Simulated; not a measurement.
# Simulated STM of Zr(0001)-c(4x2)-Si, hcp site, part 2 of 3

Wanted: filled- and empty-state images of Zr(0001)-c(4x2)-Si, hcp site.

Plane-wave DFT, PBEsol, built-in PAW (the session's first sound run).

So far, work function, upper face (eV): step 2 (relaxing the slab) 4.80.

**3. Images and spectra**

This step: plane-wave DFT, PBEsol, built-in PAW; Tersoff-Hamann images.

In the Tersoff-Hamann model the current follows the density of the states between the Fermi level and the bias, at the tip's place. That density is a faint tail, so the mesh is dense, empty bands are added and converged tightly, and narrow windows give the spectrum.

The input, input.yaml:

```yaml
crystal:
  lattice:
    - [6.46, 0.0, 0.0]
    - [0.0, 5.5945241084, 0.0]
    - [0.0, 0.0, 26.9606617917]
  atoms:
    - { symbol: Zr, position: [0.0, 0.33333333, 0.31527416] }
    - { symbol: Zr, position: [0.25, 0.83333333, 0.31527416] }
    - { symbol: Zr, position: [0.5, 0.33333333, 0.31527416] }
    - { symbol: Zr, position: [0.75, 0.83333333, 0.31527416] }
    - { symbol: Zr, position: [0.0, 0.0, 0.41069819] }
    - { symbol: Zr, position: [0.25, 0.5, 0.41069819] }
    - { symbol: Zr, position: [0.5, 0.0, 0.41069819] }
    - { symbol: Zr, position: [0.75, 0.5, 0.41069819] }
    - { symbol: Zr, position: [0.0, 0.3255376205, 0.5057648989] }
    - { symbol: Zr, position: [0.2411500649, 0.8428876203, 0.5076986378] }
    - { symbol: Zr, position: [0.5, 0.3464152292, 0.5027432734] }
    - { symbol: Zr, position: [0.7588499351, 0.8428876203, 0.5076986378] }
    - { symbol: Zr, position: [0.0, 0.0047092248, 0.6023731953] }
    - { symbol: Zr, position: [0.2552597296, 0.4866756311, 0.5953442786] }
    - { symbol: Zr, position: [0.5, 0.0017598501, 0.5962050333] }
    - { symbol: Zr, position: [0.7447402704, 0.4866756311, 0.5953442786] }
    - { symbol: Si, position: [0.5, 0.3284385862, 0.6667247801] }
kpoints:
  mp_grid: { grid: [10, 12, 1] }
hamiltonian:
  xc: pbesol
scf:
  occupations: { method: fermi_dirac, width: 0.05 }
  convergence: { dr2_threshold: 1.0e-09 }
  n_extra_bands: 33
efield:
  axis: 3
  dipole_correction: true
  ramp_position: 0.97
  ramp_width: 0.06
output:
  band_densities:
    - { e_range: [-0.1, 0] }
    - { e_range: [-0.5, 0] }
    - { e_range: [-1.0, 0] }
    - { e_range: [0, 0.1] }
    - { e_range: [0, 0.5] }
    - { e_range: [0, 1.0] }
    - { e_range: [-2.0, -1.8] }
    - { e_range: [-1.8, -1.6] }
    - { e_range: [-1.6, -1.4] }
    - { e_range: [-1.4, -1.2] }
    - { e_range: [-1.2, -1.0] }
    - { e_range: [-1.0, -0.8] }
    - { e_range: [-0.8, -0.6] }
    - { e_range: [-0.6, -0.4] }
    - { e_range: [-0.4, -0.2] }
    - { e_range: [-0.2, 0.0] }
    - { e_range: [0.0, 0.2] }
    - { e_range: [0.2, 0.4] }
    - { e_range: [0.4, 0.6] }
    - { e_range: [0.6, 0.8] }
    - { e_range: [0.8, 1.0] }
    - { e_range: [1.0, 1.2] }
    - { e_range: [1.2, 1.4] }
    - { e_range: [1.4, 1.6] }
    - { e_range: [1.6, 1.8] }
    - { e_range: [1.8, 2.0] }
  band_residual_tolerance: 0.0001
  dos: { projected: true, e_range: [-5, 4] }
  write_potential: true
  write_density: true
  volumetric_format: npy
```

Started as:

```console
$ dft run input.yaml --threads 4 --pin off --max-ram 6144MiB --backend cpu --events-out ev --progress --plain --runs-dir out
```

Numbers of over 12 decimals in the logs are rounded to 6 here.

Output:

```text
[...]
Crystal: 17 atoms, lattice volume = 974.375 Å³
Basis set: ecut = 420 eV, 19073 PW (Γ)
Bands: 131, of which v1, the nominal top of the filled ones, is band 98 counted from 1 (97 counted from 0)
Symmetry: 2 space group operations
[...]
k-points: 42 of 120 (time reversal used)
[...]
SCF iter   1: F=—  HF=-66671.868016 eV  |F-HF|=—  |Δ(HF+E_count)|=         —  Δρ=5.17e-3  dr2=2.88e0  ethr=1.77e-3  p=-0.130 e·Å  D=-2.42e-2 V/Å  ΔV_dip=0.65 eV  dr2_dipole=9.09e-3  V_vac-E_F(+/−)=4.91/4.26 eV  ⟨swp⟩=9.2  Hψ=25246  notcnv=0  defer=48
[...]
SCF iter  13: F=-66671.782621 eV  HF=-66671.782621 eV  |F-HF|=1.46e-11  |Δ(HF+E_count)|=  1.46e-11  Δρ=8.85e-9  dr2=1.37e-12  ethr=1.00e-12  p=-0.107 e·Å  D=-1.99e-2 V/Å  ΔV_dip=0.54 eV  dr2_dipole=3.93e-14  V_vac-E_F(+/−)=4.82/4.29 eV  ⟨swp⟩=1.0  Hψ=10926  notcnv=0
SCF 1 converged in 13 iterations: F = -66671.782621 eV  dr2 = 1.37e-12
[...]
NSCF: frozen V_eff on 42 k-points
efield: sawtooth ramp at fractional position 0.9700 (kept from the solve that this one continues, or follows in the run), width 0.0600; the density the first Hamiltonian is built on has a dipole p = -0.107 e·Å; the dipole correction subtracts the counter field D = -1.99e-2 V/Å, which shifts the + side's vacuum level by +0.54 eV against the − side's; the planar-averaged density in the ramp window peaks in size at 5.1e-7 e/Å³
WARN: The input density's exchange-correlation potential varies sharply where the density is thin. Do not read a vacuum level from v_tot or v_xc, or from such a field of the output density. On a cell that repeats whose density bears no net charge and no dipole along the vacuum's axis use v_es (v_loc + v_h of the components); under efield.dipole_correction with no amplitude use v_es + v_field, which holds any external [...]
SCF converged after 13 iterations
an eigenvalue changed by more than its tolerance at an iteration that met the thresholds in force, so the SCF went on 2 times: the last check was not made
the last check of whether an eigenvalue changes by more than its tolerance under the output density was not made (no_room)
Free energy (F): -66671.782621 eV
[...]
Internal energy: -66671.599093 eV  (E = F + TS)
E sigma→0 (E₀):  -66671.690857 eV
Entropy (-TS):   -0.183528 eV (-10.796 meV/atom)
Fermi energy:    2.773223 eV
Dipole field:    D = -0.019877 V/Å  (p = -0.107030 e·Å, saw-weighted, corrected)
Work function:   Φ+ = 4.8212 eV   Φ− = 4.2854 eV
[...]
--- Band table (eV; the first three rows and the last of 42) ---
  k-point 0: bands = [... 94 lower, 2.5419, 2.7074, 2.8420, 2.8423, 3.0093, 3.0432, 3.1660, 3.2624, ... 29 higher]
  k-point 1: bands = [... 94 lower, 2.6429, 2.6938, 2.8225, 2.8850, 3.0904, 3.1543, 3.1811, 3.2382, ... 29 higher]
  k-point 2: bands = [... 94 lower, 2.7090, 2.7281, 2.9760, 3.0460, 3.0696, 3.0855, 3.1672, 3.3064, ... 29 higher]
  k-point 41: bands = [... 94 lower, 2.2605, 2.4147, 2.4359, 2.4971, 2.5186, 2.5703, 2.5995, 2.8988, ... 29 higher]
--- Band densities, each state counted as filled ---
  window                                       electrons  max residual (eV)  cut levels
  e_range: [-0.1, 0]                            2.416667             1.1e-6           0
  e_range: [-0.5, 0]                           10.600000             1.1e-6           0
  e_range: [-1, 0]                             23.400000             1.1e-6           0
  e_range: [0, 0.1]                             1.916667             1.2e-6           0
  e_range: [0, 0.5]                            13.283333             8.6e-6           0
  e_range: [0, 1]                              28.400000             4.2e-5           0
  e_range: [-2, -1.8]                           4.383333             6.2e-7           0
  e_range: [-1.8, -1.6]                         3.416667             1.2e-6           0
  e_range: [-1.6, -1.4]                         3.650000             1.1e-6           0
  e_range: [-1.4, -1.2]                         3.616667             1.2e-6           0
  e_range: [-1.2, -1]                           4.816667             1.1e-6           0
  e_range: [-1, -0.8]                           5.900000             8.9e-7           0
  e_range: [-0.8, -0.6]                         4.316667             8.6e-7           0
  e_range: [-0.6, -0.4]                         4.633333             6.7e-7           0
  e_range: [-0.4, -0.2]                         3.850000             1.0e-6           0
  e_range: [-0.2, 0]                            4.700000             1.1e-6           0
  e_range: [0, 0.2]                             4.333333             8.4e-6           0
  e_range: [0.2, 0.4]                           6.466667             8.6e-6           0
  e_range: [0.4, 0.6]                           4.766667             4.2e-5           0
  e_range: [0.6, 0.8]                           5.766667             3.5e-5           0
  e_range: [0.8, 1]                             7.066667             3.6e-5           0
  e_range: [1, 1.2]                             6.050000             3.5e-5           0
  e_range: [1.2, 1.4]                           6.083333             2.7e-5           0
  e_range: [1.4, 1.6]                           4.550000             1.1e-5           0
  e_range: [1.6, 1.8]                           5.733333             2.0e-6           0
  e_range: [1.8, 2]                             3.266667             2.5e-6           0
```

Run time: 16 min. Hardware: 4 threads of Arm Neoverse N1, shared host; peak memory 5.2 GiB.

The column dr2 measures how far the density is from self-consistency, as an energy; F and HF (Harris–Foulkes) agree once it is small.

This step gave:

```
energy at zero smearing        : -66671.6909 eV
work function, upper face      : 4.821 eV
work function, lower face      : 4.285 eV
dipole along the normal        : -0.1070 e·Å
decay constant at -0.1 V       : 1.247 Å⁻¹
decay constant at -0.5 V       : 1.235 Å⁻¹
decay constant at -1 V         : 1.258 Å⁻¹
decay constant at +0.1 V       : 1.244 Å⁻¹
decay constant at +0.5 V       : 1.208 Å⁻¹
decay constant at +1 V         : 1.174 Å⁻¹
step between the vacuum levels : 0.5359 eV
```

Tip height over the top atom over a1 and a2. Constant current at the density 1.055e-07 e/Å^3, sample bias +0.1 V.

Ten even steps from '0' (3.89 Å) to '9' (4.97 Å):
```
01112344555555544322110
00111223344444333221100
00001112222222221110000
00000000111111110000000
00000000011111100000000
00000011222222211000000
00000123344444332110000
00001234555665544321000
00012345667777665432100
00123456778888776542100
00134567888988876643210
01234677899999887654211
11235678899999987654321
11245678999999988764321
12345678999999988764321
12345678899999987754321
12235677889999887654321
11234567788888877654321
11234556777887766543211
11123455666776665432211
```
Columns: a1 from 0 to 0.978; rows upwards: a2 from 0 to 0.95.

Tip height over the top atom over a1 and a2. Constant current at the density 3.324e-05 e/Å^3, sample bias +0.5 V.

Ten even steps from '_' (2.20 Å) to '@' (3.60 Å):
```
________....::::--==========----::......______
................::::::--::::::::..............
..........____....................__..........
..........__________________________..........
..............................................
..............::::----------::::::............
..........::::--====++++++++====--::::........
........::--==++++************++==--::::......
......::::==++****############**++==--::......
......::--==++**##%%%%%%%%%%%%##**++==::......
......::==++**##%%%%@@@@@@@@%%%%##**==--::....
__....::==++##%%%%@@@@@@@@@@@@%%##**++--::..__
____..--==**##%%%%@@@@@@@@@@@@%%##**++--::..__
____..::==++##%%%%@@@@@@@@@@@@%%##**++--::..__
____..::==++##%%%%@@@@@@@@@@@@%%##**++--..____
____..::--++**##%%%%@@@@@@@@%%%%##**==--..____
______..--==**####%%%%%%%%%%%%##**++==::..____
______..::==++**####%%%%%%####**++==--..______
______....--==++****######****++==--::..______
________..::--====++++****++++==--::....______
```
Columns: a1 from 0 to 0.978; rows upwards: a2 from 0 to 0.95.

Tip height over the top atom over a1 and a2. Constant current at the density 8.042e-05 e/Å^3, sample bias +1 V.

Ten even steps from '_' (2.39 Å) to '@' (3.57 Å):
```
____________....::----------::::..____________
______________......::::::::....______________
____________________........__________________
______________________....____________________
____________......................____________
..............::::----------::::::............
..........::::--====++++++====----::..........
........::----==++**********++++==--::........
......::::--==++**############**++==--::......
......::--==++**##%%%%%%%%%%####**++==::......
......::--++**##%%%%@@@@@@@@%%##**++==--::....
......::==++**##%%@@@@@@@@@@%%%%##**==--::....
__....::==++**##%%@@@@@@@@@@@@%%##**==--::....
__....::==++**##%%@@@@@@@@@@@@%%##**==--::..__
____..::--++**##%%@@@@@@@@@@%%%%##++==::..____
______..--==**##%%%%@@@@@@%%%%##**++--::..____
______..::--++**##%%%%%%%%%%##**++==--..______
________..::==++**##########**++==--::..______
________..::--==++++********++==--::..________
__________..::----==++++++====--::..__________
```
Columns: a1 from 0 to 0.978; rows upwards: a2 from 0 to 0.95.

Tip height over the top atom over a1 and a2. Constant current at the density 6.461e-05 e/Å^3, sample bias -0.5 V.

Values in Å, 12 rows by 16 columns, each cell a mean:
```
1.88 1.91 2.01 2.15 2.32 2.49 2.61 2.68 2.69 2.64 2.54 2.38 2.21 2.05 1.94 1.89
2.04 2.04 2.07 2.11 2.18 2.27 2.34 2.39 2.40 2.36 2.30 2.21 2.13 2.08 2.05 2.04
2.18 2.18 2.20 2.23 2.29 2.36 2.43 2.48 2.48 2.45 2.39 2.31 2.25 2.21 2.18 2.18
2.30 2.32 2.38 2.47 2.59 2.72 2.82 2.88 2.89 2.84 2.76 2.64 2.51 2.41 2.33 2.31
2.39 2.42 2.53 2.68 2.85 3.00 3.10 3.17 3.18 3.13 3.05 2.91 2.74 2.58 2.45 2.40
2.44 2.50 2.66 2.85 3.05 3.21 3.31 3.37 3.38 3.34 3.25 3.11 2.92 2.73 2.55 2.46
2.46 2.55 2.75 2.97 3.18 3.34 3.44 3.51 3.52 3.47 3.39 3.24 3.05 2.83 2.60 2.48
2.42 2.53 2.77 3.01 3.22 3.39 3.49 3.55 3.56 3.52 3.43 3.28 3.09 2.86 2.60 2.45
2.32 2.45 2.72 2.98 3.20 3.37 3.48 3.54 3.55 3.50 3.42 3.27 3.06 2.82 2.53 2.35
2.12 2.27 2.58 2.86 3.09 3.27 3.38 3.45 3.46 3.41 3.32 3.16 2.95 2.68 2.36 2.16
1.90 2.05 2.37 2.67 2.91 3.10 3.22 3.29 3.30 3.25 3.15 2.98 2.76 2.48 2.15 1.93
1.78 1.88 2.14 2.41 2.66 2.86 2.98 3.05 3.06 3.01 2.91 2.73 2.50 2.23 1.95 1.80
```
Columns: a1 from 0 to 0.978; rows upwards: a2 from 0 to 0.95.

Density over a1 and a2. Constant height 4.5 Å over the top atom, sample bias -1 V.

Values in units of 1e-6 e/Å³, 12 rows by 16 columns, each cell a mean:
```
0.5 0.6 0.8 1.0 1.4 1.7 2.0 2.2 2.3 2.1 1.8 1.5 1.1 0.9 0.6 0.6
0.5 0.6 0.7 0.9 1.1 1.4 1.6 1.8 1.8 1.7 1.5 1.2 1.0 0.8 0.6 0.5
0.6 0.7 0.8 1.0 1.2 1.5 1.8 1.9 1.9 1.8 1.6 1.3 1.1 0.9 0.7 0.6
0.8 0.8 1.1 1.4 1.8 2.2 2.6 2.9 2.9 2.7 2.4 1.9 1.5 1.2 0.9 0.8
0.9 1.0 1.4 1.9 2.5 3.3 3.9 4.4 4.4 4.1 3.5 2.8 2.1 1.5 1.1 1.0
1.1 1.3 1.7 2.4 3.4 4.5 5.4 6.1 6.2 5.7 4.8 3.7 2.7 1.9 1.4 1.1
1.2 1.4 2.0 2.9 4.2 5.6 6.9 7.8 7.9 7.2 6.1 4.7 3.3 2.3 1.6 1.3
1.2 1.5 2.1 3.1 4.5 6.1 7.5 8.5 8.6 7.9 6.7 5.0 3.6 2.5 1.6 1.3
1.2 1.4 2.0 3.0 4.4 5.9 7.3 8.3 8.4 7.7 6.5 4.9 3.5 2.4 1.6 1.2
1.0 1.2 1.7 2.5 3.7 5.0 6.1 6.9 7.0 6.4 5.4 4.1 2.9 2.0 1.3 1.0
0.8 1.0 1.4 2.0 2.8 3.8 4.6 5.1 5.2 4.8 4.1 3.1 2.3 1.6 1.1 0.8
0.6 0.7 1.0 1.4 2.0 2.6 3.1 3.5 3.6 3.3 2.8 2.2 1.6 1.2 0.8 0.7
```
Columns: a1 from 0 to 0.978; rows upwards: a2 from 0 to 0.95.

The local density of states 4 A over the top atom by energy, zero at the Fermi level; values in e/(Å³ eV):

```csv
energy (eV),mean over the cell,over Si (atom 17),over Zr (atom 13)
-1.90,1.7e-6,5.7e-6,4.2e-7
-1.70,2.0e-6,6.1e-6,4.0e-7
-1.50,3.8e-6,9.9e-6,1.1e-6
-1.30,3.7e-6,9.3e-6,1.6e-6
-1.10,6.7e-6,1.9e-5,1.9e-6
-0.90,9.5e-6,3.4e-5,2.0e-6
-0.70,6.8e-6,2.5e-5,1.1e-6
-0.50,9.1e-6,3.0e-5,1.6e-6
-0.30,1.7e-5,6.0e-5,2.7e-6
-0.10,6.6e-6,2.6e-5,1.4e-6
-0.05,6.0e-6,2.4e-5,1.4e-6
0.05,3.7e-6,1.4e-5,1.1e-6
0.10,3.8e-6,1.4e-5,1.3e-6
0.30,6.6e-6,2.4e-5,1.8e-6
0.50,8.1e-6,3.3e-5,1.4e-6
0.70,8.2e-6,2.3e-5,3.5e-6
0.90,1.2e-5,3.5e-5,5.1e-6
1.10,1.2e-5,3.5e-5,4.6e-6
1.30,1.7e-5,3.6e-5,8.4e-6
1.50,1.5e-5,4.5e-5,8.3e-6
1.70,2.7e-5,9.2e-5,6.5e-6
1.90,1.1e-5,2.4e-5,3.3e-6
```

States from -0.5 to 0 eV. Planar mean of the window's density against height over the top atom:

```csv
height over the top atom (Å),planar mean of the window's density (e/Å³)
1.50,0.00204
1.75,0.00120
2.00,6.9e-4
2.25,3.9e-4
2.50,2.1e-4
2.75,1.2e-4
3.00,6.5e-5
3.25,3.5e-5
3.50,1.9e-5
3.75,1.0e-5
4.00,5.6e-6
4.25,3.0e-6
4.50,1.6e-6
4.75,8.7e-7
5.00,4.6e-7
5.25,2.5e-7
5.50,1.3e-7
5.75,7.2e-8
6.00,3.8e-8
6.25,2.1e-8
6.50,1.1e-8
6.75,5.9e-9
7.00,3.2e-9
```

Projected DOS per atom over height of the atomic layer and energy from the Fermi level. Layers: Zr4 Zr4 Zr4 Zr4 Si from below.

Ten even steps from '0' (0.02 states/eV) to '9' (2.21 states/eV), each cell a mean:
```
32120
66552
56773
67894
87792
95572
95451
84453
54556
78655
65565
43455
46543
56653
35541
23431
11110
00100
00000
00000
00000
00000
```
Columns: height of the atomic layer (Å) from 8.5 to 18.0 (not evenly spaced); rows upwards: energy from the Fermi level (eV) from -4.97 to 2.24.

Band density in the ca plane at fractional y = 0.326, with atoms of Zr and Si within 0.2 Å of it.

Values in units of 1e-2 Å⁻³, 9 rows by 16 columns, each cell a mean:
```
1.1 0.2 0.5 0.7 0.8 0.7 0.3 0.4 0.2 0.0 0.0 0.0 0.0 0.0 0.0 0.0
0.5 0.4 0.4 0.4 0.4 0.3 0.3 0.6 0.1 0.0 0.0 0.0 0.0 0.0 0.0 0.0
0.4 0.4 0.5 0.4 0.4 0.4 0.4 0.5 0.1 0.1 0.1 0.0 0.0 0.0 0.0 0.0
1.0 0.3 0.4 0.6 1.0 0.8 0.5 0.2 0.2 0.4 0.2 0.0 0.0 0.0 0.0 0.0
1.3 0.3 0.4 0.6 1.1 1.0 0.4 0.2 0.2 0.4 0.3 0.0 0.0 0.0 0.0 0.0
0.8 0.3 0.5 0.5 0.8 0.7 0.5 0.3 0.2 0.3 0.2 0.0 0.0 0.0 0.0 0.0
0.4 0.5 0.5 0.3 0.4 0.3 0.3 0.6 0.1 0.1 0.0 0.0 0.0 0.0 0.0 0.0
0.6 0.3 0.4 0.4 0.5 0.3 0.3 0.5 0.1 0.0 0.0 0.0 0.0 0.0 0.0 0.0
1.3 0.3 0.5 0.8 0.9 0.9 0.3 0.4 0.2 0.0 0.0 0.0 0.0 0.0 0.0 0.0
```
Columns run along c (16.0 Å, from fractional 0.34 to 0.93 of the cell), rows up along a (6.5 Å). Atoms in or near the plane, at fractional coordinates: Zr at (0.51, 0.00), Zr at (0.50, 0.50), Si at (0.67, 0.50).

Band density in the ca plane at fractional y = 0.326, with atoms of Zr and Si within 0.2 Å of it.

Values in Å⁻³, 9 rows by 16 columns, each cell a mean:
```
0.044 0.015 0.020 0.025 0.040 0.031 0.017 0.029 0.014 0.003 0.001 0.000 0.000 0.000 0.000 0.000
0.020 0.017 0.019 0.018 0.024 0.014 0.016 0.030 0.008 0.004 0.001 0.000 0.000 0.000 0.000 0.000
0.017 0.018 0.021 0.021 0.022 0.015 0.022 0.024 0.013 0.012 0.005 0.001 0.000 0.000 0.000 0.000
0.037 0.016 0.021 0.025 0.051 0.036 0.020 0.018 0.029 0.032 0.018 0.002 0.000 0.000 0.000 0.000
0.050 0.017 0.021 0.026 0.055 0.042 0.017 0.019 0.032 0.035 0.026 0.002 0.000 0.000 0.000 0.000
0.029 0.016 0.022 0.024 0.042 0.029 0.022 0.019 0.025 0.027 0.014 0.001 0.000 0.000 0.000 0.000
0.016 0.018 0.020 0.019 0.020 0.014 0.019 0.027 0.010 0.008 0.004 0.001 0.000 0.000 0.000 0.000
0.025 0.016 0.019 0.019 0.028 0.016 0.016 0.029 0.010 0.003 0.001 0.000 0.000 0.000 0.000 0.000
0.048 0.015 0.021 0.028 0.041 0.039 0.017 0.029 0.015 0.003 0.001 0.000 0.000 0.000 0.000 0.000
```
Columns run along c (16.0 Å, from fractional 0.34 to 0.93 of the cell), rows up along a (6.5 Å). Atoms in or near the plane, at fractional coordinates: Zr at (0.51, 0.00), Zr at (0.50, 0.50), Si at (0.67, 0.50).

(Continued in part 3 of 3.)

[Logs are printed without paths, hosts, clocks, repeated set-up lines and the standing remarks that a program may print on its own settings, such as how far it seeks lower states.]

[Hosts, paths, dates, database ids (printed as entryN), source tags and the programs' standing remarks are cut or masked in the printed files.]
